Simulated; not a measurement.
**Scatterers in a linear Tc chain**

Wanted: T(E), conductance and thermopower of the chain with each of a few defects.

Method: DFT PBE, plane waves, PAW; relaxation of a chain's period, in the first sound run; inputs show where later runs differ.

### Step 1. Starting point

The cell holds 1 atom: 1 Tc. Its edges and angles: a = 7.500 Å, b = 7.500 Å, c = 2.734 Å, α = 90.0°, β = 90.0°, γ = 90.0°. Vacuum lies along a and b. The structure's axis is c.

### Step 2. Relaxing the period

Band widths follow the bond lengths, so the chain is relaxed first. The atoms and the third cell vector are free; the box across stays fixed as vacuum. Moments are seeded so that a magnetic state can form if it lies lower. A Fermi-Dirac smearing is set since the result may be a metal. The pressure printed is a third of the stress's trace over the whole box, vacuum included; only the stress along the axis is relaxed.

Input file input.yaml:

```yaml
crystal:
  lattice:
    - [7.5, 0.0, 0.0]
    - [0.0, 7.5, 0.0]
    - [0.0, 0.0, 2.7342]
  atoms:
    - { symbol: Tc, position: [0.5, 0.5, 0.0], spin: 2.0 }
magnetization:
  spin_polarized: true
kpoints:
  mp_grid: { grid: [1, 1, 30] }
scf:
  occupations: { method: fermi_dirac, width: 0.05 }
hamiltonian:
  xc: pbe
relax:
  cell: { fix: [a, b, alpha, beta, gamma] }
  max_steps: 60
```

The run is started by

```console
$ dft run input.yaml --threads 4 --pin off --max-ram 8192MiB --backend cpu --events-out ev --progress --plain --runs-dir out
```

Numbers of over 12 decimals in the logs are rounded to 6 here.

Output:

```text
Engine: dft, aarch64-unknown-linux-gnu
Pseudopotentials: kind: paw
Pseudopotential: Tc, paw, valence charge 15, recommended cutoff 500 eV (normal), Tc.paw
Functional definition: PBE
  parameter kappa = 0.804
  parameter beta = 0.066725
  exchange = pbe_x(kappa = kappa, mu = beta*pi^2/3)
  correlation = pbe_c(beta = beta)
Crystal: 1 atoms, lattice volume = 153.799 Å³
Basis set: ecut = 500 eV, 3865 PW (Γ), exchange–correlation on 120×120×40 points (8 copies of the dense FFT grid, shifted against one another)
Bands: 13, of which v1, the nominal top of the filled ones, is band 8 counted from 1 (7 counted from 0)
Symmetry: 16 space group operations
Space group: P4/mmm (ITA 123), of the structure as read, at distance tolerance 5.4e-5 Å
Magnetic group: BNS 123.339 (UNI 999), of the structure as read, at distance tolerance 5.4e-5 Å
k-points: 16 of 30
Non-local potential: Tc, projectors of the file, l = 0: 3, l = 1: 3, l = 2: 2, l = 3: 2
PAW form: soft (Blöchl's): semilocal exchange-correlation on the pseudo side does not see the compensation charge
PAW one-centre angular grid: Tc, 590 points (default); XC on 64 Gauss nodes
Initial density: superposition of atomic densities (neutral atoms: chi_scale 0, normalization atom)
Starting moments: Σ|m| = 2 μB on 1 of 1 site
Initial wavefunctions: pseudopotential atomic-orbital guess
Functional: x = pbe(κ = 0.804, μ = 0.219515), c = pbe(β = 0.066725)
SCF iter   1: F=—  HF=-5392.503213 eV  |F-HF|=—  |Δ(HF+E_count)|=         —  Δρ=1.87e-2 (↑1.80e-2 ↓1.87e-2)  dr2=1.32e0  dr2_m=3.32e-1  M=2.543 μB ∫|m|=2.543 μB  β_m=0.30  ethr=3.10e-3  ⟨swp⟩=5.4  Hψ=2221  notcnv=0
Mixer restart at iter 1: flushing history
preconditioner: auto → LDOS  [metal: Δε(μ)=0.048 eV  Ē_g=4.677 eV  σ=0.050 eV  W_gap=0.23  n_scr=12 (ndim 8)  ℏωp=7.9 eV  f_vac=0.616  D(μ)=4.49/eV (n_scr^D=20)]
spin=Collinear: LDOS preconditioning applied to the charge; magnetization (m = ρ↑ − ρ↓) channel mixes plain (no charge-response kernel on spin).
SCF iter   2: F=—  HF=-5392.638199 eV  |F-HF|=—  |Δ(HF+E_count)|=   1.35e-1  Δρ=1.34e-2 (↑1.32e-2 ↓1.34e-2)  dr2=6.84e-1  dr2_m=1.81e-1  M=2.677 μB ∫|m|=2.677 μB  β_m=0.65  ethr=3.10e-3  ⟨swp⟩=2.2  Hψ=845  notcnv=0  defer=2
SCF iter   3: F=—  HF=-5392.862804 eV  |F-HF|=—  |Δ(HF+E_count)|=   2.25e-1  Δρ=5.85e-3 (↑5.85e-3 ↓5.17e-3)  dr2=5.83e-2  dr2_m=3.42e-2  M=3.222 μB ∫|m|=3.222 μB  β_m=0.82  ethr=3.10e-3  ⟨swp⟩=3.1  Hψ=814  notcnv=0  defer=2
SCF iter   4: F=—  HF=-5392.981333 eV  |F-HF|=—  |Δ(HF+E_count)|=         —  Δρ=4.99e-3 (↑4.99e-3 ↓4.05e-3)  dr2=1.52e-2  dr2_m=2.53e-2  M=3.696 μB ∫|m|=3.696 μB  β_m=0.82  ethr=3.88e-4  ⟨swp⟩=3.2  Hψ=1046  notcnv=0  defer=4
Mixer restart at iter 4: flushing history
SCF iter   5: F=—  HF=-5392.981420 eV  |F-HF|=—  |Δ(HF+E_count)|=   8.69e-5  Δρ=1.87e-3 (↑1.87e-3 ↓1.24e-3)  dr2=2.52e-3  dr2_m=3.16e-3  M=3.744 μB ∫|m|=3.744 μB  β_m=0.91  ethr=1.02e-4  ⟨swp⟩=2.1  Hψ=765  notcnv=0  defer=5
SCF iter   6: F=—  HF=-5392.981896 eV  |F-HF|=—  |Δ(HF+E_count)|=   4.76e-4  Δρ=5.56e-4 (↑5.56e-4 ↓2.54e-4)  dr2=6.67e-4  dr2_m=1.64e-4  M=3.787 μB ∫|m|=3.787 μB  β_m=0.91  ethr=1.68e-5  ⟨swp⟩=2.5  Hψ=721  notcnv=0  defer=5
SCF iter   7: F=—  HF=-5392.981859 eV  |F-HF|=—  |Δ(HF+E_count)|=   3.69e-5  Δρ=1.41e-4 (↑1.41e-4 ↓1.24e-4)  dr2=2.55e-5  dr2_m=1.62e-5  M=3.790 μB ∫|m|=3.790 μB  β_m=0.95  ethr=4.45e-6  ⟨swp⟩=2.6  Hψ=770  notcnv=0  defer=5
SCF iter   8: F=—  HF=-5392.981872 eV  |F-HF|=—  |Δ(HF+E_count)|=   1.33e-5  Δρ=3.01e-5 (↑2.63e-5 ↓3.01e-5)  dr2=3.32e-6  dr2_m=9.36e-8  M=3.790 μB ∫|m|=3.790 μB  β_m=0.96  ethr=1.70e-7  ⟨swp⟩=2.5  Hψ=771  notcnv=0  defer=5
SCF iter   9: F=—  HF=-5392.981874 eV  |F-HF|=—  |Δ(HF+E_count)|=   1.68e-6  Δρ=4.33e-6 (↑4.33e-6 ↓4.16e-6)  dr2=9.06e-8  dr2_m=1.93e-9  M=3.790 μB ∫|m|=3.790 μB  β_m=0.98  ethr=2.21e-8  ⟨swp⟩=2.2  Hψ=666  notcnv=0  defer=5
SCF iter  10: F=-5392.981874 eV  HF=-5392.981874 eV  |F-HF|=5.60e-9  |Δ(HF+E_count)|=   7.83e-8  Δρ=8.29e-7 (↑8.29e-7 ↓7.34e-7)  dr2=1.02e-9  dr2_m=3.44e-10  M=3.790 μB ∫|m|=3.790 μB  ethr=6.04e-10  ⟨swp⟩=2.2  Hψ=1349  notcnv=0
SCF 1 converged in 10 iterations: F = -5392.981874 eV  dr2 = 1.02e-9
  greatest PAW one-centre occupation: 0.989 electrons in one spin orbital (limit 2), on the Tc atom at site 0 (counted from 0), in its partial waves of l = 0
relax step   1: F+E_penalty+E_count = -5392.98187421 eV  Δ(F+E_penalty+E_count) = +0.000e0 eV  max|allowed force component| = 0.000e0 eV/Å  Δτ_max = 0.0000 Å  P = -1.375 GPa  Ω = 153.799 Å³  fix = [a, b, alpha, beta, gamma]  reactions: a -0.162, b -0.162 GPa  (10 SCF iters, dr2 threshold 1.00e-7 eV, accepted)
Crystal: 1 atoms, lattice volume = 146.301 Å³
Basis set: ecut = 500 eV, 3745 PW (Γ), exchange–correlation on 120×120×40 points (8 copies of the dense FFT grid, shifted against one another)
Initial density: handed on by an earlier stage of this run
Starting moments: Σ|m| = 2 μB on 1 of 1 site; this step starts from the density that it was given
Initial wavefunctions: those handed on with the density
iter 1 solved again at ethr=9.85e-5 eV; its pass at ethr=3.10e-3 eV (dr2=1.48e-2 eV) is discarded
SCF iter   1: F=—  HF=-5393.183453 eV  |F-HF|=—  |Δ(HF+E_count)|=         —  Δρ=6.93e-3 (↑6.93e-3 ↓4.85e-3)  dr2=1.56e-2  dr2_m=4.16e-2  M=3.401 μB ∫|m|=3.401 μB  β_m=0.30  ethr=9.85e-5  ⟨swp⟩=1.0  Hψ=2904  notcnv=0
preconditioner: auto → LDOS  [metal: Δε(μ)=0.011 eV  Ē_g=5.028 eV  σ=0.050 eV  W_gap=0.05  n_scr=12 (ndim 8)  ℏωp=8.1 eV  f_vac=0.658  D(μ)=2.48/eV (n_scr^D=12)]
spin=Collinear: LDOS preconditioning applied to the charge; magnetization (m = ρ↑ − ρ↓) channel mixes plain (no charge-response kernel on spin).
SCF iter   2: F=—  HF=-5393.175071 eV  |F-HF|=—  |Δ(HF+E_count)|=   8.38e-3  Δρ=4.94e-3 (↑4.94e-3 ↓3.61e-3)  dr2=6.89e-3  dr2_m=2.21e-2  M=3.386 μB ∫|m|=3.386 μB  β_m=0.65  ethr=9.85e-5  ⟨swp⟩=2.1  Hψ=530  notcnv=0
SCF iter   3: F=—  HF=-5393.168501 eV  |F-HF|=—  |Δ(HF+E_count)|=   6.57e-3  Δρ=6.81e-4 (↑6.81e-4 ↓5.22e-4)  dr2=1.74e-4  dr2_m=4.15e-4  M=3.321 μB ∫|m|=3.322 μB  β_m=0.76  ethr=4.59e-5  ⟨swp⟩=2.5  Hψ=811  notcnv=0
SCF iter   4: F=—  HF=-5393.168884 eV  |F-HF|=—  |Δ(HF+E_count)|=   3.82e-4  Δρ=1.62e-4 (↑1.62e-4 ↓1.30e-4)  dr2=2.03e-5  dr2_m=2.11e-5  M=3.300 μB ∫|m|=3.300 μB  β_m=0.88  ethr=1.16e-6  ⟨swp⟩=2.8  Hψ=818  notcnv=0
SCF iter   5: F=—  HF=-5393.168969 eV  |F-HF|=—  |Δ(HF+E_count)|=   8.49e-5  Δρ=4.19e-5 (↑4.19e-5 ↓2.56e-5)  dr2=3.10e-6  dr2_m=1.35e-6  M=3.287 μB ∫|m|=3.287 μB  β_m=0.94  ethr=1.35e-7  ⟨swp⟩=2.4  Hψ=749  notcnv=0
[...]
relax step   5: F+E_penalty+E_count = -5393.75779309 eV  Δ(F+E_penalty+E_count) = -1.870e-1 eV  max|allowed force component| = 0.000e0 eV/Å  Δτ_max = 0.0000 Å  P = -0.800 GPa  Ω = 123.808 Å³  energy of the carried Pulay correction = +2.620e-4 eV  fix = [a, b, alpha, beta, gamma]  reactions: a -0.237, b -0.237 GPa  (12 SCF iters, dr2 threshold 1.00e-7 eV, accepted)
[...]
relax step   6: F+E_penalty+E_count = -5393.64257566 eV  Δ(F+E_penalty+E_count) = +1.152e-1 eV  max|allowed force component| = 0.000e0 eV/Å  Δτ_max = 0.0000 Å  P = +2.434 GPa  Ω = 116.450 Å³  energy of the carried Pulay correction = +3.301e-4 eV  fix = [a, b, alpha, beta, gamma]  (8 SCF iters, dr2 threshold 1.00e-7 eV, rejected (line search))
[...]
relax step   7: F+E_penalty+E_count = -5393.76848674 eV  Δ(F+E_penalty+E_count) = -1.069e-2 eV  max|allowed force component| = 0.000e0 eV/Å  Δτ_max = 0.0000 Å  P = -0.287 GPa  Ω = 122.347 Å³  energy of the carried Pulay correction = +2.753e-4 eV  fix = [a, b, alpha, beta, gamma]  reactions: a -0.239, b -0.239 GPa  (10 SCF iters, accepted)
[...]
relax step   8: F+E_penalty+E_count = -5393.76889712 eV  Δ(F+E_penalty+E_count) = -4.104e-4 eV  max|allowed force component| = 0.000e0 eV/Å  Δτ_max = 0.0000 Å  P = -0.150 GPa  Ω = 121.983 Å³  energy of the carried Pulay correction = +2.787e-4 eV  fix = [a, b, alpha, beta, gamma]  reactions: a -0.239, b -0.239 GPa  (7 SCF iters, dr2 threshold 1.00e-7 eV, accepted)
Basis set: ecut = 500 eV, 3055 PW (Γ), exchange–correlation on 120×120×32 points (8 copies of the dense FFT grid, shifted against one another)
Initial wavefunctions: pseudopotential atomic-orbital guess (no wavefunctions were taken with the density)
iter 1 solved again at ethr=1.52e-7 eV; its pass at ethr=3.10e-3 eV (dr2=2.29e-5 eV) is discarded
SCF iter   1: F=—  HF=-5393.768489 eV  |F-HF|=—  |Δ(HF+E_count)|=         —  Δρ=5.55e-5 (↑5.54e-5 ↓5.55e-5)  dr2=3.67e-6  dr2_m=1.40e-11  M=0.000 μB ∫|m|=0.000 μB  β_m=0.65  ethr=1.52e-7  ⟨swp⟩=3.6  Hψ=3640  notcnv=0
preconditioner: auto → Resta (q_TF=auto, 1.924 Å⁻¹)  ε∞=2.9  [insulator: Δε(μ)=0.217 eV  Ē_g=6.377 eV  σ=0.050 eV  W_gap=0.73  n_scr=20 (ndim 8)  ℏωp=8.9 eV  f_vac=0.660  D(μ)=1.50/eV (n_scr^D=8)  ε∞_Penn≈2.9  vacuum switching on, ρ_ref=2.9e-3 e/Å³]
spin=Collinear: Resta preconditioning applied to the charge; magnetization (m = ρ↑ − ρ↓) channel mixes plain (no charge-response kernel on spin).
SCF iter   2: F=—  HF=-5393.768491 eV  |F-HF|=—  |Δ(HF+E_count)|=   2.00e-6  Δρ=2.11e-5 (↑2.11e-5 ↓2.10e-5)  dr2=5.03e-7  dr2_m=6.14e-12  M=0.000 μB ∫|m|=0.000 μB  β_m=0.45  ethr=2.44e-8  ⟨swp⟩=2.9  Hψ=664  notcnv=0
SCF iter   3: F=—  HF=-5393.768493 eV  |F-HF|=—  |Δ(HF+E_count)|=   2.25e-6  Δρ=1.43e-5 (↑1.43e-5 ↓1.43e-5)  dr2=1.93e-7  dr2_m=4.33e-12  M=0.000 μB ∫|m|=0.000 μB  β_m=0.72  ethr=3.35e-9  ⟨swp⟩=2.4  Hψ=572  notcnv=0
SCF iter   4: F=—  HF=-5393.768496 eV  |F-HF|=—  |Δ(HF+E_count)|=   2.50e-6  Δρ=3.99e-6 (↑3.99e-6 ↓3.95e-6)  dr2=9.54e-8  dr2_m=1.06e-12  M=0.000 μB ∫|m|=0.000 μB  β_m=0.86  ethr=1.29e-9  ⟨swp⟩=2.7  Hψ=654  notcnv=0
SCF iter   5: F=—  HF=-5393.768496 eV  |F-HF|=—  |Δ(HF+E_count)|=   3.08e-7  Δρ=7.37e-7 (↑7.32e-7 ↓7.37e-7)  dr2=2.84e-9  dr2_m=4.80e-14  M=0.000 μB ∫|m|=0.000 μB  β_m=0.93  ethr=6.36e-10  ⟨swp⟩=2.1  Hψ=632  notcnv=0
SCF iter   6: F=—  HF=-5393.768496 eV  |F-HF|=—  |Δ(HF+E_count)|=   1.24e-8  Δρ=1.02e-7 (↑9.89e-8 ↓1.02e-7)  dr2=5.30e-11  dr2_m=1.15e-14  M=0.000 μB ∫|m|=0.000 μB  β_m=0.97  ethr=1.89e-11  ⟨swp⟩=2.0  Hψ=614  notcnv=0
SCF iter   7: F=—  HF=-5393.768496 eV  |F-HF|=—  |Δ(HF+E_count)|=   1.20e-7  Δρ=6.38e-8 (↑6.36e-8 ↓6.38e-8)  dr2=8.09e-12  dr2_m=2.97e-15  M=0.000 μB ∫|m|=0.000 μB  β_m=0.89  ethr=1.00e-12  ⟨swp⟩=2.5  Hψ=656  notcnv=0
SCF iter   8: F=—  HF=-5393.768496 eV  |F-HF|=—  |Δ(HF+E_count)|=  4.55e-12  Δρ=2.55e-8 (↑2.55e-8 ↓2.47e-8)  dr2=1.30e-12  dr2_m=9.80e-16  M=0.000 μB ∫|m|=0.000 μB  β_m=0.95  ethr=1.00e-12  ⟨swp⟩=1.0  Hψ=416  notcnv=0
SCF iter   9: F=-5393.768496 eV  HF=-5393.768496 eV  |F-HF|=3.64e-12  |Δ(HF+E_count)|=  1.09e-11  Δρ=6.03e-9 (↑6.03e-9 ↓5.83e-9)  dr2=2.57e-13  dr2_m=2.82e-17  M=0.000 μB ∫|m|=0.000 μB  ethr=1.00e-12  ⟨swp⟩=4.1  Hψ=1558  notcnv=0
the starting moments were not kept: the SCF closed with an absolute magnetisation of 1.4e-8 μB, where they sum to 2 μB in size (1 site). That is at most 0.1 of that sum. Measured as dr2_m measures the in/out step, that magnetisation stands 7.5e-17 eV from none, at or under the dr2_threshold of 1.0e-11 eV: it is no larger than a step whose dr2_m would equal this threshold.
SCF 9 converged in 9 iterations: F = -5393.768496 eV  dr2 = 2.57e-13
relax step   9: F+E_penalty+E_count = -5393.76849589 eV  Δ(F+E_penalty+E_count) = +4.012e-4 eV  max|allowed force component| = 0.000e0 eV/Å  Δτ_max = 0.0000 Å  P = -0.149 GPa  Ω = 121.983 Å³  fix = [a, b, alpha, beta, gamma]  reactions: a -0.238, b -0.238 GPa  stress off target by 3.04e-2 GPa on what of the cell is left free  SCF on the basis re-selected at this cell (its energy is not comparable with the rows above)  (9 SCF iters)
basis re-selected at this cell: Δ(F+E_penalty+E_count) = +4.012e-4 eV, ΔP = +0.001 GPa vs the last step (what re-selecting the basis moved, of the pressure what is left beyond the Pulay correction that the steps carried, after the strain that the cell walked since its last selection, with what the two solves' SCF thresholds leave and, on support functions, any second-order correction that the steps lacked; it is no measure of the basis error at this ecutwfc). The dense FFT grid was sized anew with the basis: this SCF ran on 60×60×16 points, the steps before it on 60×60×20, so part of this shift can come from that change (see relax.cell in the input reference). [rest of the remark cut]
SCF converged after 9 iterations
Magnetization: 0.0000 μB (7.5000 up, 7.5000 down)
Absolute magnetization: 0.0000 μB (∫|ρ↑−ρ↓|, with the PAW one-centre terms)
Spin contamination: 0.0000 ħ² per cell (⟨S²⟩ above its minimum at these occupations)
Per-site moments (μB) at R_I (Å): [(8.319963193744027e-9, 0.894539)]
Free energy (F): -5393.768496 eV
Harris-Foulkes:  -5393.768496 eV  (|F-HF|=3.64e-12)
Internal energy: -5393.755584 eV  (E = F + TS)
E sigma→0 (E₀):  -5393.762040 eV
Entropy (-TS):   -0.012912 eV (-12.912 meV/atom)
Fermi energy:    -1.607522 eV
--- Per-component energies (eV) ---
  E_band       = -403.009602
  E_kinetic    = 627.336418
  E_local      = -4125.081463  (includes V_loc(G=0)·N_el)
  E_nonlocal   = 286.942948
  E_hartree    = 1609.370681
  E_xc         = -236.427212
  E_vxc        = -290.621785  (∫ρ·V_xc dr)
  E_paw        = -3278.554655  (= ΣΔE_a)
  E_vpaw       = -120.327090  (= ΣTr[D̂ρ^β])
  E_aug_tail   = -0.000029  (compensation charges beyond the density's cutoff)
  E_ewald      = -277.342272
  E_smearing   = -0.012912  (= −TS)
  E_closure    = 0.000000  (closes the sum)
  Σ components = -5393.768496   (vs F -5393.768496, Δ=0.00e0)
--- Forces (eV/Å), atoms counted from 1 ---
  atom   1  Tc     0.00000000    -0.00000000     0.00000000
  max |Σ_I F_I| component: 1.64e-28 eV/Å
--- Stress (GPa, compression-positive) ---
       -0.238345       0.000000       0.000000
        0.000000      -0.238345       0.000000
        0.000000       0.000000       0.030437
  P = ⅓ Tr σ = -0.1488 GPa (-1.488 kbar)
--- Relaxed structure (8 steps of the walk, 7 accepted, 1 SCFs on fresh bases) ---
  F+E_penalty+E_count = -5393.76849589 eV   max|allowed force component| = 0.000e0 eV/Å   (the final SCF, on the basis selected at the relaxed cell)
  cell:  # Å, volume = 121.9826 Å³
    - [7.5, 0.0, 0.0]
    - [0.0, 7.5, 0.0]
    - [0.0, 0.0, 2.168580]
  atoms:
    - { symbol: Tc, position: [0.5, 0.5, 0.0] }
```

It took 15 s on 4 threads of Arm Neoverse V1, shared host; peak memory 0.42 GiB; 56 s of CPU time.

Step by step:

```
step  energy less that of the first step (eV)  largest force component (eV/Å)  pressure (GPa)  volume (Å³)
   1                                   0.0000                          0.0000           -1.38       153.80
   2                                  -0.1871                          0.0000           -1.55       146.30
   3                                  -0.4016                          0.0000           -1.65       138.80
   4                                  -0.5889                          0.0000           -1.09       131.31
   5                                  -0.7759                          0.0000           -0.80       123.81
   6                                  -0.6607                          0.0000            2.43       116.45
   7                                  -0.7866                          0.0000           -0.29       122.35
   8                                  -0.7870                          0.0000           -0.15       121.98
  9*                                  -0.7866                          0.0000           -0.15       121.98
```

Relaxation steps marked * repeat the geometry before them on a plane-wave basis chosen anew for their cell, so energy and pressure can jump there. Relaxation step 6 was tried and not accepted.

```
cell as run  before  after   change
      c (Å)   2.734  2.169  -20.7 %
```

The relaxed structure:

```
Tc
1.0
     7.50000    0.00000    0.00000
     0.00000    7.50000    0.00000
     0.00000    0.00000    2.16858
Tc
1
Direct
  0.50000 0.50000 0.00000
```

Numbers from this step:

```
energy at zero smearing    : -5393.7620 eV
cell length along the wire : 2.169 Å
```

The cell's length comes to 2.169 Å with no moment. That is -21 % against the start, more than a small adjustment.

The cell shrank by 20.7 % in its periodic edges.

(Part 1 of 7 ends here.)

[Logs are printed without paths, hosts, clocks, repeated set-up lines and the standing remarks that a program may print on its own settings, such as how far it seeks lower states.]

[Hosts, paths, dates, database ids (printed as entryN), source tags and the programs' standing remarks are cut or masked in the printed files.]
